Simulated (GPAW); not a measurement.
# Shot noise of a palladium atomic chain with one aluminium atom in line

## What is wanted

A designer who knows the conductance of an atomic contact may want its current noise as well. The two are not equivalent: one open channel and several half-closed ones can carry the same current with very different noise. This memo asks how far the conductance of a palladium chain with one aluminium atom in line limits the Fano factor $F$, and what noise follows once the eigenchannel transmissions $\tau_n$ are known. The contact is a model structure whose leads are themselves monatomic chains.

| quantity | symbol | value | unit | origin |
| --- | --- | --- | --- | --- |
| conductance in units of G₀ = 2e²/h | $g$ | 1.083 | – | computed [1] |
| open channels of the lead per spin | $N$ | 4 | – | computed [1] |
| eigenchannel transmission 1 | $\tau_1$ | 0.980 | – | computed [1] |
| eigenchannel transmission 2 | $\tau_2$ | 0.0499 | – | computed [1] |
| eigenchannel transmission 3 | $\tau_3$ | 0.0499 | – | computed [1] |
| bias | $V$ | 30 | mV | chosen condition |
| temperature | $\Theta$ | 77 | K | chosen condition |
| level of the transmission function | $\text{level}$ | PBE, dzp atomic-orbital basis | – | computed [1] |

[1] Computed: GPAW 26.7.0, PAW setups; Landauer transmission from Green's functions with principal layers (ASE), zero bias.

Constants: $G_0$ = 7.7481×10⁻⁵ S; $k_B$ = 8.6173×10⁻⁵ eV/K; $k_B$ = 1.3806×10⁻²³ J/K.

## From electron counting to noise

Transport is taken as coherent and elastic, with the $\tau_n$ constant over the bias window and equal for both spins. In an energy interval $dE$, each channel and spin makes $dE/h$ transfer attempts per second. The lead states are filled with Fermi probabilities $f_L$ and $f_R$, with $\mu_L-\mu_R=eV$. An attempt moves one electron to the right with probability $\tau f_L(1-f_R)$ and one to the left with probability $\tau f_R(1-f_L)$. If both incoming states are filled, the Pauli principle allows no net transfer. The variance per attempt is therefore

$$\tau\left[f_L(1-f_R)+f_R(1-f_L)\right]-\tau^2(f_L-f_R)^2 .$$

The one-sided noise power is $2e^2$ times the variance per second. With two spins,

$$S=\frac{4e^2}{h}\sum_n\int dE\,\left\{\tau_n\left[f_L(1-f_R)+f_R(1-f_L)\right]-\tau_n^2(f_L-f_R)^2\right\}.$$

Let $u=eV/2k_B\Theta$. The Fermi functions obey $f_R(1-f_L)=e^{-2u}f_L(1-f_R)$, and the difference of these two products is $f_L-f_R$, whose integral is $eV$. Hence

$$\int\left[f_L(1-f_R)+f_R(1-f_L)\right]dE=eV\,\frac{1+e^{-2u}}{1-e^{-2u}}=eV\coth u .$$

Expanding the square gives

$$(f_L-f_R)^2=f_L(1-f_R)+f_R(1-f_L)-f_L(1-f_L)-f_R(1-f_R).$$

Since $f(1-f)=-k_B\Theta\,df/dE$, each of the last two terms integrates to $k_B\Theta$, so

$$\int(f_L-f_R)^2\,dE=eV\coth u-2k_B\Theta .$$

With $G_0=2e^2/h$ and $G=G_0\sum\tau_n$, the result is

$$S=4k_B\Theta G\left[1-F+F\,u\coth u\right],\qquad F=\frac{\sum\tau_n(1-\tau_n)}{\sum\tau_n}.$$

At zero bias this is Johnson-Nyquist noise, $4k_B\Theta G$. At zero temperature it is $2eIF$, the noise of a binomial process.

## What the conductance alone allows

For fixed $g=\sum\tau_n$, the Fano factor is $F=1-\sum\tau_n^2/g$. Moving transmission from a less open channel to a more open one raises $\sum\tau_n^2$. The noise is therefore least when all channels but one are fully open or closed, and greatest when all $N$ share $g$ evenly.

The fractional part of $g$ is

$$x=1.083-1=0.0830 .$$

The bounds are

$$F_{\min}=\frac{x(1-x)}{g}=\frac{0.0830\times0.917}{1.083}=0.0703,$$

$$F_{\max}=1-\frac{g}{N}=1-\frac{1.083}{4}=0.729 .$$

The lower bound needs spin degeneracy. If single-spin channels may open one by one, its numerator becomes $x(1-2x)$ for $x<1/2$, and the bound falls to about 0.06. A measured $F$ clearly below 0.0703 at this conductance would thus be a sign of spin-split channels.

## What the eigenchannels give

$$\sum\tau_n=0.980+0.0499+0.0499=1.080$$

$$\sum\tau_n(1-\tau_n)=0.01960+0.04741+0.04741=0.114$$

$$F=\frac{0.114}{1.080}=0.106$$

The listed channels fall 0.003 short of $g$. A fourth, almost closed channel carrying that remainder would raise $F$ by no more than about 0.003.

The equal pair is what axial symmetry gives for π or δ channels. Aluminium has valence p orbitals to carry π channels but no valence d orbitals for δ, so π is the likelier assignment.

## Noise at 30 mV and 77 K

The current is

$$I=G_0gV=7.7481\times10^{-5}\ \text{S}\times1.083\times30\times10^{-3}\ \text{V}=2.52\ \mu\text{A}.$$

The ratio of bias to twice the thermal energy is

$$u=\frac{30\times10^{-3}\ \text{eV}}{2\times8.6173\times10^{-5}\ \text{eV/K}\times77\ \text{K}}=2.26 .$$

The thermal noise is

$$S_0=4k_B\Theta G_0g=4\times1.3806\times10^{-23}\times77\times7.7481\times10^{-5}\times1.083=3.57\times10^{-25}\ \text{A}^2/\text{Hz}.$$

With $\coth 2.26=1.022$, the total is

$$S=3.57\times10^{-25}\,(1-0.106+0.2448)=4.07\times10^{-25}\ \text{A}^2/\text{Hz}.$$

| quantity | this estimate | held against | unit | estimate less reference |
| --- | --- | --- | --- | --- |
| least Fano factor from g alone, for spin-degenerate channels, against the eigenchannel value | 0.0703 | 0.106 (a) | – | −0.0357 |
| greatest Fano factor from g and N alone, against the eigenchannel value | 0.729 | 0.106 (a) | – | +0.623 |

(a) Full calculation, as in [1].

## The answer and its doubt

The conductance alone leaves a tenfold range for $F$. At this bias and temperature, that range corresponds to a total noise of roughly 1.1 to 2 times the thermal value. The eigenchannels place $F$ near the quiet end. Its excess over the lower bound has two nearly equal parts: the main channel is not quite open, and the remaining transmission is larger and split between two channels.

This comparison is no independent test, because $g$ and the $\tau_n$ come from the same PBE transmission calculation. The value had to fall between the bounds.

The sensitivity of $F$ to one transmission is

$$\frac{\partial F}{\partial\tau_n}=\frac{1-2\tau_n-F}{\sum\tau_m}.$$

This is about $-1$ for the main channel and $+0.7$ for each of the pair. Errors of a few hundredths in the transmissions are plausible at this level, and they shift $F$ by a similar amount. The main channel is close to its ceiling and the pair close to zero, so there is more room for $F$ to rise than to fall. A working value is $F\approx0.1$, uncertain by several hundredths.

The total noise is less sensitive to $F$, since only $0.50\times10^{-25}\ \text{A}^2/\text{Hz}$ of it is excess over thermal noise. Dividing that excess by $2eI$ would give only about 0.6 of the true $F$, because $u$ is not large. A measurement should be fitted with the full formula.

The bias is also a concern. Vibrations of metal-atom contacts lie at very roughly 10 to 40 meV, so 30 mV may already excite them and change the noise. Near 4 K the same $u$ is reached below 2 mV, where the elastic model is much safer.

## The next calculation

The next step is a spin-polarised transmission calculation with the chain relaxed between bulk palladium electrodes. Chain leads have narrow bands and screen poorly, and they omit the scattering where a real chain meets the bulk metal. That scattering should mainly lower the nearly open channel and so raise $F$.

Magnetic moments may form in this system. If they split each $\tau_n$ symmetrically at fixed $g$, they lower $F$, but by no more than about 0.005 for these transmissions. The expected net change is therefore upward, unless the moments also shift the mean transmissions.

Wall times in the study that this comes from, which may hold more runs than are used here (GPAW, PBE, LCAO, AlPd16, 17 atoms, k-mesh 1×1×2, basis dzp), all on 1 thread of Intel Xeon Platinum 8375C at 2.90GHz (Ice Lake), shared host:

| run | transverse mesh | wall time |
| --- | --- | --- |
| relaxation | – | 20 min |
| transmission | 1×1 | 7.2 min |
